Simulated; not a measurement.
# H-type WSSe bilayer (3R stacking) in a perpendicular field, part 2 of 4

Aim: how the H-type WSSe bilayer (3R stacking) screens a field along its normal, and what the field does to its bands. A positive field points along +c.

Plane-wave DFT, PBE-D4, built-in PAW (the session's first sound run).

So far. Step 2 (Relaxing the slab): The lattice constant a goes from 3.250 to 3.219 Å.

### Step 3. Single point, field 0

A sawtooth potential applies the field, turning back in the middle of the vacuum. With the dipole correction the typed value is the field outside the slab. The induced dipole is small, so the SCF threshold is tight.

The cell differs from the one that the last finished run ended in (c 44.319 → 27.480 Å).

Input file input.yaml:

```yaml
crystal:
  lattice:
    - [3.2188851267, 0.0, 0.0]
    - [-1.6094425634, 2.7876362916, 0.0]
    - [0.0, 0.0, 27.4804456202]
  atoms:
    - { symbol: Se, position: [0.3333333333, 0.6666666667, 0.3275056061] }
    - { symbol: W, position: [0.0, 0.0, 0.3900481114] }
    - { symbol: S, position: [0.3333333333, 0.6666666667, 0.4460661024] }
    - { symbol: Se, position: [0.6666666667, 0.3333333333, 0.5538910966] }
    - { symbol: W, position: [0.3333333333, 0.6666666667, 0.6163692891] }
    - { symbol: S, position: [0.6666666667, 0.3333333333, 0.6724943939] }
kpoints:
  mp_grid: { grid: [18, 18, 1] }
  band_path:
    path: [[0, 0, 0], [0.5, 0, 0], [0.33333333, 0.33333333, 0], [0, 0, 0]]
    npoints: 16
hamiltonian:
  xc: pbe
  dispersion: d4
scf:
  occupations: { method: fermi_dirac, width: 0.02585 }
  convergence: { dr2_threshold: 1.0e-10 }
efield:
  axis: 3
  dipole_correction: true
  ramp_position: 0.97
  ramp_width: 0.06
  amplitude: 0
output:
  dos: { projected: true, e_range: [-6, 5] }
  bader: true
  write_potential: true
  write_density: true
  volumetric_format: npy
  elf: true
```

Command:

```bash
dft run input.yaml --threads 4 --pin off --max-ram 6144MiB --backend cpu --events-out ev --progress --plain --runs-dir out
```

Numbers of over 12 decimals in the logs are rounded to 6 here.

Output:

```text
[...]
Crystal: 6 atoms, lattice volume = 246.584 Å³
Basis set: ecut = 420 eV, 4915 PW (Γ)
Bands: 44, of which v1, the nominal top of the filled ones, is band 36 counted from 1 (35 counted from 0)
Symmetry: 6 space group operations
[...]
k-points: 37 of 324 (time reversal used)
[...]
SCF iter   1: F=—  HF=-33518.454668 eV  |F-HF|=—  |Δ(HF+E_count)|=         —  Δρ=3.82e-3  dr2=9.98e-2  ethr=1.77e-3  p=-0.080 e·Å  D=-5.88e-2 V/Å  ΔV_dip=1.62 eV  dr2_dipole=1.88e-2  V_vac-E_F(+/−)=5.31/3.70 eV  ⟨swp⟩=10.1  Hψ=7460  notcnv=0  defer=7
efield: sawtooth ramp at fractional position 0.9700 (set: `efield.ramp_position`, or a place that a band, a saddle search or an elastic batch's reference lends), width 0.0600; the density the first Hamiltonian is built on has a dipole p = -0.080 e·Å; the dipole correction subtracts the counter field D = -5.88e-2 V/Å, which shifts the + side's vacuum level by +1.62 eV against the − side's; the planar-averaged density in the ramp window peaks in size at 2.6e-5 e/Å³
[...]
SCF iter   2: F=—  HF=-33518.457268 eV  |F-HF|=—  |Δ(HF+E_count)|=   2.60e-3  Δρ=2.34e-3  dr2=5.22e-2  ethr=1.39e-4  p=-0.047 e·Å  D=-3.47e-2 V/Å  ΔV_dip=0.95 eV  dr2_dipole=1.76e-2  V_vac-E_F(+/−)=5.03/4.08 eV  ⟨swp⟩=3.2  Hψ=2851  notcnv=0  defer=90
[...]
SCF iter  13: F=-33518.455910 eV  HF=-33518.455910 eV  |F-HF|=7.28e-11  |Δ(HF+E_count)|=  2.62e-10  Δρ=1.46e-7  dr2=6.68e-11  ethr=1.00e-12  p=-0.065 e·Å  D=-4.76e-2 V/Å  ΔV_dip=1.31 eV  dr2_dipole=2.08e-12  V_vac-E_F(+/−)=5.12/3.81 eV  ⟨swp⟩=9.6  Hψ=5470  notcnv=0
SCF 1 converged in 13 iterations: F = -33518.455910 eV  dr2 = 6.68e-11
[...]
NSCF: frozen V_eff on 49 k-points
efield: sawtooth ramp at fractional position 0.9700 (kept from the solve that this one continues, or follows in the run), width 0.0600; the density the first Hamiltonian is built on has a dipole p = -0.065 e·Å; the dipole correction subtracts the counter field D = -4.76e-2 V/Å, which shifts the + side's vacuum level by +1.31 eV against the − side's; the planar-averaged density in the ramp window peaks in size at 9.2e-6 e/Å³
[...]
SCF converged after 13 iterations
Free energy (F): -33518.455910 eV
[...]
Internal energy: -33518.455910 eV  (E = F + TS)
E sigma→0 (E₀):  -33518.455910 eV
Fermi energy:    3.531039 eV
Dipole field:    D = -0.047644 V/Å  (p = -0.064925 e·Å, saw-weighted, corrected)
Work function:   Φ+ = 5.1201 eV   Φ− = 3.8109 eV
Levels:          The Fermi level and band energies are counted from a zero that moves with the ramp; work functions are not
[...]
--- Band table (eV; the first three rows and the last of 37) ---
  k-point 0: bands = [... 32 lower, 1.6654, 1.6654, 2.3402, 3.0173, 5.2581, 5.2581, 5.5317, 5.5317, ... 4 higher]
  k-point 1: bands = [... 32 lower, 1.5921, 1.6271, 2.3516, 2.9575, 5.2136, 5.3075, 5.3302, 5.5124, ... 4 higher]
  k-point 2: bands = [... 32 lower, 1.4121, 1.5443, 2.3068, 2.7781, 4.8913, 5.1647, 5.2449, 5.5763, ... 4 higher]
  k-point 36: bands = [... 32 lower, 0.0449, 0.4653, 2.3161, 2.8772, 4.1260, 4.7058, 5.3215, 5.8746, ... 4 higher]
--- Bader charges: 6 sites ---
  site symbol  charge [e]  shift [e]
     0     Se     -0.5292     0.0012
     1      W      1.2257     0.0037
     2      S     -0.7088     0.0024
     3     Se     -0.5149     0.0012
     4      W      1.2254     0.0037
     5      S     -0.6981     0.0024
  estimated error of the sums over rays = 4.3e-4 e
```

Wall time 36 s (4 threads of Arm Neoverse V1, shared host); peak memory 0.84 GiB.

Numbers from this step:

| Item | Value |
| --- | --- |
| gap on the k-mesh | 1.072 eV |
| dipole along the normal | -0.06492 e·Å |
| gap along the path | 1.072 eV |
| smallest direct gap along the path | 1.249 eV |
| step between the vacuum levels | 1.309 eV |
| ionisation energy, upper face | 5.634 eV |
| electron affinity, upper face | 4.562 eV |
| ionisation energy, lower face | 4.325 eV |
| gap, the smaller of path and mesh | 1.072 eV |

Running mean over a fixed 2.7 Å (it still follows the layers) of the planar mean; the ramp of the sawtooth is left out. Table of electron's electrostatic potential energy less the Fermi level by z:

| z (Å) | electron's electrostatic potential energy less the Fermi level (eV) |
| --- | --- |
| 3.5 | 3.81 |
| 4.0 | 3.81 |
| 4.5 | 3.81 |
| 5.0 | 3.81 |
| 5.5 | 3.80 |
| 6.0 | 3.76 |
| 6.5 | 3.58 |
| 7.0 | 2.78 |
| 7.5 | 1.09 |
| 8.0 | -0.803 |
| 8.5 | -2.75 |
| 9.0 | -5.33 |
| 9.5 | -8.80 |
| 10.0 | -10.8 |
| 10.5 | -11.2 |
| 11.0 | -11.6 |
| 11.5 | -11.3 |
| 12.0 | -8.40 |
| 12.5 | -4.69 |
| 13.0 | -2.43 |
| 13.5 | -1.42 |
| 14.0 | -0.963 |
| 14.5 | -1.65 |
| 15.0 | -3.52 |
| 15.5 | -6.76 |
| 16.0 | -9.63 |
| 16.5 | -10.5 |
| 17.0 | -10.9 |
| 17.5 | -11.1 |
| 18.0 | -9.34 |
| 18.5 | -5.57 |
| 19.0 | -2.32 |
| 19.5 | 0.0547 |
| 20.0 | 2.51 |
| 20.5 | 4.38 |
| 21.0 | 4.97 |
| 21.5 | 5.09 |
| 22.0 | 5.11 |
| 22.5 | 5.12 |
| 23.0 | 5.12 |
| 23.5 | 5.12 |
| 24.0 | 5.12 |

The density of states has structure finer than the step of the table below, so its rows give means over 0.25 eV, whole bins alone (the curve runs from -6 to 2.24 eV). Peaks (eV: height): -5.420: 14.6, -4.980: 12.2, -4.590: 8.57, 1.280: 8.40, 1.440: 9.89, 1.880: 10.0, 2.050: 10.6.

The density of states by energy, zero at the Fermi level of the run, which the smearing sets inside the gap; means over each step:

energy (eV), density of states (states/eV a cell) and a bar:
```
    -5.75        3.9 ###############
    -5.50        4.8 ###################
    -5.25        2.6 ##########
    -5.00        6.4 #########################
    -4.75        4.3 #################
    -4.50        5.1 ####################
    -4.25        3.6 ##############
    -4.00        5.9 #######################
    -3.75        4.4 #################
    -3.50        3.8 ###############
    -3.25        5.6 ######################
    -3.00        5.1 ####################
    -2.75        5.9 #######################
    -2.50        5.0 ####################
    -2.25        3.9 ###############
    -2.00        4.6 ##################
    -1.75        3.4 #############
    -1.50        3.5 ##############
    -1.25        4.0 ###############
    -1.00        1.6 ######
    -0.75        0.8 ###
    -0.50        0.2 #
    -0.25        0.0 
     0.00        0.0 
     0.25        0.0 
     0.50        0.3 #
     0.75        2.7 ###########
     1.00        2.5 ##########
     1.25        4.5 #################
     1.50        6.9 ###########################
     1.75        5.7 ######################
     2.00        7.7 ##############################
```

Projected DOS per atom over height of the atomic layer and energy from the Fermi level. Layers: Se W S Se W S from below.

Values in states/eV, 22 rows by 6 columns, each cell a mean:
```
0.47 1.54 0.51 0.69 2.81 0.76
0.48 2.41 0.67 0.43 1.55 0.29
0.69 2.49 0.48 0.40 1.11 0.20
0.56 1.57 0.24 0.06 0.14 0.02
0.27 0.61 0.12 0.03 0.06 0.01
0.00 0.00 0.00 0.00 0.00 0.00
0.00 0.00 0.00 0.00 0.00 0.00
0.00 0.02 0.02 0.03 0.15 0.03
0.00 0.02 0.02 0.16 0.89 0.20
0.06 0.51 0.18 0.49 1.77 0.74
0.31 1.23 0.42 0.33 0.56 0.34
0.33 1.30 0.46 1.05 0.81 0.52
0.75 0.65 0.41 1.18 0.83 0.87
1.25 0.97 0.59 1.25 0.63 1.01
1.34 0.75 1.12 0.53 0.88 0.83
0.69 0.55 0.66 0.46 0.71 0.67
0.57 0.81 0.77 0.92 1.13 1.35
0.59 0.95 0.86 0.50 0.47 0.57
0.90 0.85 1.18 0.58 0.68 0.78
0.52 0.50 0.47 1.01 1.01 1.24
0.88 0.97 1.06 0.40 0.33 0.34
0.76 0.64 0.86 0.67 0.67 0.82
```
Columns: height of the atomic layer (Å) from 9 to 18.5 (not evenly spaced); rows upwards: energy from the Fermi level (eV) from -5.96 to 2.23.

The electronic bands at the labelled points (eV, zero at the Fermi level of the run, which the smearing sets inside the gap):

| point | band 33 | band 34 | band 35 | band 36 | band 37 | band 38 | band 39 | band 40 |
| --- | --- | --- | --- | --- | --- | --- | --- | --- |
| Γ | -1.87 | -1.87 | -1.19 | -0.51 | 1.73 | 1.73 | 2.00 | 2.00 |
| halfway | -2.41 | -2.20 | -1.96 | -1.49 | 0.80 | 1.31 | 1.46 | 1.90 |
| M | -2.19 | -2.15 | -1.61 | -1.58 | 1.53 | 1.81 | 2.10 | 2.29 |
| halfway | -3.32 | -2.86 | -1.57 | -1.01 | 1.20 | 1.77 | 2.10 | 2.37 |
| K | -3.49 | -3.07 | -1.22 | -0.65 | 0.59 | 1.17 | 1.79 | 2.34 |
| halfway | -2.61 | -2.09 | -1.93 | -1.36 | 0.56 | 1.14 | 1.42 | 1.81 |
| Γ | -1.87 | -1.87 | -1.19 | -0.51 | 1.73 | 1.73 | 2.00 | 2.00 |

Valence density in the ca plane at fractional y = 0.667, with atoms of Se and S and W within 0.2 Å of it. It is the smooth field of the valence electrons, not physical close to the nuclei.

Ten steps, logarithmic in the rise over the least value, from '0' (0 e/Å³) to '9' (25 e/Å³), each cell a mean:
```
00000000000000011112321111000011222111112221
00000000000000011112321110000011222111112221
00000000000001122212222222100001222222222211
00000000000012355321112333210000111245532110
00000000000013698521113323320000012466652100
00000000000013799521113323321000012466652100
00000000000012465321112333210000111355542110
00000000000001222222222222100001122223222211
```
Columns run along c (16.0 Å, from fractional 0.13 to 0.71 of the cell), rows up along a (3.2 Å). Atoms in or near the plane, at fractional coordinates: Se at (0.33, 0.33), S at (0.45, 0.33), W at (0.62, 0.33).

ELF in the ca plane at fractional y = 0.667, with atoms of Se and S and W within 0.2 Å of it. It is the smooth field of the valence electrons, not physical close to the nuclei.

Values, 5 rows by 16 columns, each cell a mean:
```
0.00 0.00 0.00 0.00 0.00 0.02 0.15 0.30 0.22 0.24 0.26 0.09 0.44 0.71 0.51 0.34
0.00 0.00 0.00 0.00 0.01 0.16 0.51 0.60 0.30 0.29 0.61 0.35 0.30 0.64 0.41 0.29
0.00 0.00 0.00 0.00 0.06 0.55 0.84 0.57 0.46 0.47 0.59 0.80 0.10 0.29 0.42 0.57
0.00 0.00 0.00 0.00 0.08 0.62 0.84 0.41 0.45 0.48 0.37 0.86 0.09 0.19 0.45 0.48
0.00 0.00 0.00 0.00 0.02 0.32 0.73 0.71 0.39 0.37 0.76 0.57 0.19 0.53 0.36 0.40
```
Columns run along c (16.0 Å, from fractional 0.07 to 0.65 of the cell), rows up along a (3.2 Å). Atoms in or near the plane, at fractional coordinates: Se at (0.33, 0.33), S at (0.45, 0.33), W at (0.62, 0.33).

Electrostatic potential energy in the ca plane at fractional y = 0.667, with atoms of Se and S and W within 0.2 Å of it. With pseudopotentials it is smooth inside the atoms' cores, unlike the true potential.

Ten even steps from '0' (-41 eV) to '9' (8 eV), each cell a mean:
```
99999999999999999999988655789999999876788888
99999999999999999999988655789999999876788888
99999999999999999987778777788889999987887667
99999999999999999865557888863358999999873102
99999999999999999756755888721216999999850000
99999999999999999657755888721216999999850000
99999999999999999855546888852247999999862001
99999999999999999986678777787789999988887556
```
Columns run along c (16.0 Å, from fractional 0.07 to 0.65 of the cell; values clipped at the 3rd and 97th percentile), rows up along a (3.2 Å). Atoms in or near the plane, at fractional coordinates: Se at (0.33, 0.33), S at (0.45, 0.33), W at (0.62, 0.33).

The gap is 1.07 eV, with the valence edge 5.63 eV and the conduction edge 4.56 eV under the upper vacuum level. Spin-orbit coupling, left out in this run, matters for the bands of elements this heavy.

### Step 4. Single point, field 0.05 V/Å

input.yaml: that of step 3 with these lines changed.

```diff
@@ -28,6 +28,4 @@
   ramp_width: 0.06
-  amplitude: 0
+  amplitude: 0.05
 output:
-  dos: { projected: true, e_range: [-6, 5] }
-  bader: true
   write_potential: true
@@ -35,2 +33 @@
   volumetric_format: npy
-  elf: true
```

Output:

```text
[...]
Crystal: 6 atoms, lattice volume = 246.584 Å³
Basis set: ecut = 420 eV, 4915 PW (Γ)
Bands: 44, of which v1, the nominal top of the filled ones, is band 36 counted from 1 (35 counted from 0)
Symmetry: 6 space group operations
[...]
k-points: 37 of 324 (time reversal used)
[...]
k-point 0: bands = [... 32 lower, 1.6834, 1.6834, 2.3390, 3.0262, 5.2373, 5.2373, 5.5063, 5.5063, ... 4 higher]
  k-point 1: bands = [... 32 lower, 1.6100, 1.6413, 2.3511, 2.9672, 5.1918, 5.2873, 5.3046, 5.4867, ... 4 higher]
  k-point 2: bands = [... 32 lower, 1.4297, 1.5523, 2.3038, 2.7916, 4.8643, 5.1463, 5.2231, 5.5918, ... 4 higher]
  k-point 36: bands = [... 32 lower, 0.0337, 0.4846, 2.2927, 2.8952, 4.1029, 4.7242, 5.3005, 5.8924, ... 4 higher]
[key lines of the parts left out:]
SCF converged after 16 iterations
Free energy (F): -33518.453331 eV
Fermi energy:    3.524878 eV
Dipole field:    D = -0.028072 V/Å  (p = -0.038254 e·Å, saw-weighted, corrected)
```

The job ended after 25 s (4 threads; peak memory 0.8 GiB; 98 s of CPU time).

The dipole is -0.0383 e·Å, 0.0267 e·Å from its value without field, and the gap 1.041 eV.

### Step 5. Atoms held, field -0.05 V/Å

input.yaml: that of step 4 with these lines changed.

```diff
@@ -28,3 +28,3 @@
   ramp_width: 0.06
-  amplitude: 0.05
+  amplitude: -0.05
 output:
```

Output:

```text
[...]
Crystal: 6 atoms, lattice volume = 246.584 Å³
Basis set: ecut = 420 eV, 4915 PW (Γ)
Bands: 44, of which v1, the nominal top of the filled ones, is band 36 counted from 1 (35 counted from 0)
Symmetry: 6 space group operations
[...]
k-points: 37 of 324 (time reversal used)
[...]
k-point 0: bands = [... 32 lower, 1.6471, 1.6471, 2.3405, 3.0092, 5.2787, 5.2787, 5.5570, 5.5570, ... 4 higher]
  k-point 1: bands = [... 32 lower, 1.5739, 1.6126, 2.3513, 2.9485, 5.2351, 5.3276, 5.3557, 5.5381, ... 4 higher]
  k-point 2: bands = [... 32 lower, 1.3944, 1.5361, 2.3091, 2.7654, 4.9179, 5.1828, 5.2666, 5.5607, ... 4 higher]
  k-point 36: bands = [... 32 lower, 0.0572, 0.4458, 2.3394, 2.8589, 4.1490, 4.6871, 5.3423, 5.8565, ... 4 higher]
[key lines of the parts left out:]
SCF converged after 16 iterations
Free energy (F): -33518.459823 eV
Fermi energy:    3.537288 eV
Dipole field:    D = -0.067202 V/Å  (p = -0.091576 e·Å, saw-weighted, corrected)
```

The job ended after 26 s (4 threads; peak memory 0.8 GiB).

The dipole is -0.0916 e·Å, -0.0267 e·Å from its value without field, and the gap 1.101 eV.

### Step 6. Atoms held, field 0.1 V/Å

input.yaml: that of step 5 with these lines changed.

```diff
@@ -28,3 +28,3 @@
   ramp_width: 0.06
-  amplitude: -0.05
+  amplitude: 0.1
 output:
```

Output:

```text
[...]
Crystal: 6 atoms, lattice volume = 246.584 Å³
Basis set: ecut = 420 eV, 4915 PW (Γ)
Bands: 44, of which v1, the nominal top of the filled ones, is band 36 counted from 1 (35 counted from 0)
Symmetry: 6 space group operations
[...]
k-points: 37 of 324 (time reversal used)
[...]
k-point 0: bands = [... 32 lower, 1.7011, 1.7011, 2.3371, 3.0357, 5.2163, 5.2163, 5.4808, 5.4808, ... 4 higher]
  k-point 1: bands = [... 32 lower, 1.6276, 1.6552, 2.3500, 2.9777, 5.1697, 5.2668, 5.2789, 5.4609, ... 4 higher]
  k-point 2: bands = [... 32 lower, 1.4470, 1.5599, 2.3003, 2.8058, 4.8369, 5.1274, 5.2010, 5.6022, ... 4 higher]
  k-point 36: bands = [... 32 lower, 0.0236, 0.5038, 2.2692, 2.9130, 4.0797, 4.7424, 5.2791, 5.9100, ... 4 higher]
[key lines of the parts left out:]
SCF converged after 15 iterations
Free energy (F): -33518.452085 eV
Fermi energy:    3.518783 eV
Dipole field:    D = -0.008496 V/Å  (p = -0.011578 e·Å, saw-weighted, corrected)
```

Elapsed: 25 s, on 4 threads; peak memory 0.8 GiB; 97 s of CPU time.

The dipole is -0.0116 e·Å, 0.0533 e·Å from its value without field, and the gap 1.010 eV.

### Step 7. Single point, field 0.2 V/Å

input.yaml: that of step 6 with these lines changed.

```diff
@@ -28,3 +28,3 @@
   ramp_width: 0.06
-  amplitude: 0.1
+  amplitude: 0.2
 output:
```

Output:

```text
[...]
Crystal: 6 atoms, lattice volume = 246.584 Å³
Basis set: ecut = 420 eV, 4915 PW (Γ)
Bands: 44, of which v1, the nominal top of the filled ones, is band 36 counted from 1 (35 counted from 0)
Symmetry: 6 space group operations
[...]
k-points: 37 of 324 (time reversal used)
[...]
k-point 0: bands = [... 32 lower, 1.7359, 1.7359, 2.3311, 3.0567, 5.1739, 5.1739, 5.4295, 5.4295, ... 4 higher]
  k-point 1: bands = [... 32 lower, 1.6622, 1.6819, 2.3458, 3.0005, 5.1246, 5.2255, 5.2269, 5.4089, ... 4 higher]
  k-point 2: bands = [... 32 lower, 1.4808, 1.5738, 2.2922, 2.8358, 4.7810, 5.0889, 5.1562, 5.5561, ... 4 higher]
  k-point 36: bands = [... 32 lower, 0.0073, 0.5415, 2.2219, 2.9479, 4.0330, 4.7780, 5.2357, 5.9442, ... 4 higher]
[key lines of the parts left out:]
SCF converged after 16 iterations
Free energy (F): -33518.453597 eV
Fermi energy:    3.506821 eV
Dipole field:    D = 0.030691 V/Å  (p = 0.041822 e·Å, saw-weighted, corrected)
```

Run time: 26 s. Hardware: 4 threads; peak memory 0.8 GiB; 1.7 min of CPU time.

The dipole is 0.0418 e·Å, 0.107 e·Å from its value without field, and the gap 0.943 eV.

### Step 8. Atoms held, field 0.3 V/Å

input.yaml: that of step 7 with these lines changed.

```diff
@@ -28,4 +28,6 @@
   ramp_width: 0.06
-  amplitude: 0.2
+  amplitude: 0.3
 output:
+  dos: { projected: true, e_range: [-6, 5] }
+  bader: true
   write_potential: true
@@ -33 +35,2 @@
   volumetric_format: npy
+  elf: true
```

Output:

```text
[...]
Crystal: 6 atoms, lattice volume = 246.584 Å³
Basis set: ecut = 420 eV, 4915 PW (Γ)
Bands: 44, of which v1, the nominal top of the filled ones, is band 36 counted from 1 (35 counted from 0)
Symmetry: 6 space group operations
[...]
k-points: 37 of 324 (time reversal used)
[...]
k-point 36: bands = [... 32 lower, -0.0035, 0.5783, 2.1743, 2.9816, 3.9860, 4.8125, 5.1914, 5.9462, ... 4 higher]
--- Bader charges: 6 sites ---
  site symbol  charge [e]  shift [e]
     0     Se     -0.5437     0.0012
     1      W      1.2261     0.0037
     2      S     -0.7014     0.0024
     3     Se     -0.5228     0.0012
     4      W      1.2263     0.0037
     5      S     -0.6844     0.0024
  estimated error of the sums over rays = 4.4e-4 e
[key lines of the parts left out:]
SCF converged after 15 iterations
Free energy (F): -33518.460451 eV
Fermi energy:    3.495055 eV
Dipole field:    D = 0.069918 V/Å  (p = 0.095278 e·Å, saw-weighted, corrected)
```

Elapsed: 39 s, on 4 threads; peak memory 0.82 GiB; 2.6 min of CPU time.

The dipole is 0.0953 e·Å, 0.160 e·Å from its value without field, and the gap 0.872 eV.

(Continued in part 3 of 4.)

[Logs are printed without paths, hosts, clocks, repeated set-up lines and the standing remarks that a program may print on its own settings, such as how far it seeks lower states.]

[Hosts, paths, dates, database ids (printed as entryN), source tags and the programs' standing remarks are cut or masked in the printed files.]

[Maps of the electrostatic potential energy from the program leave out the sawtooth potential of an applied field or a dipole correction, so their vacuum need not be flat; planar profiles and work functions include it.]
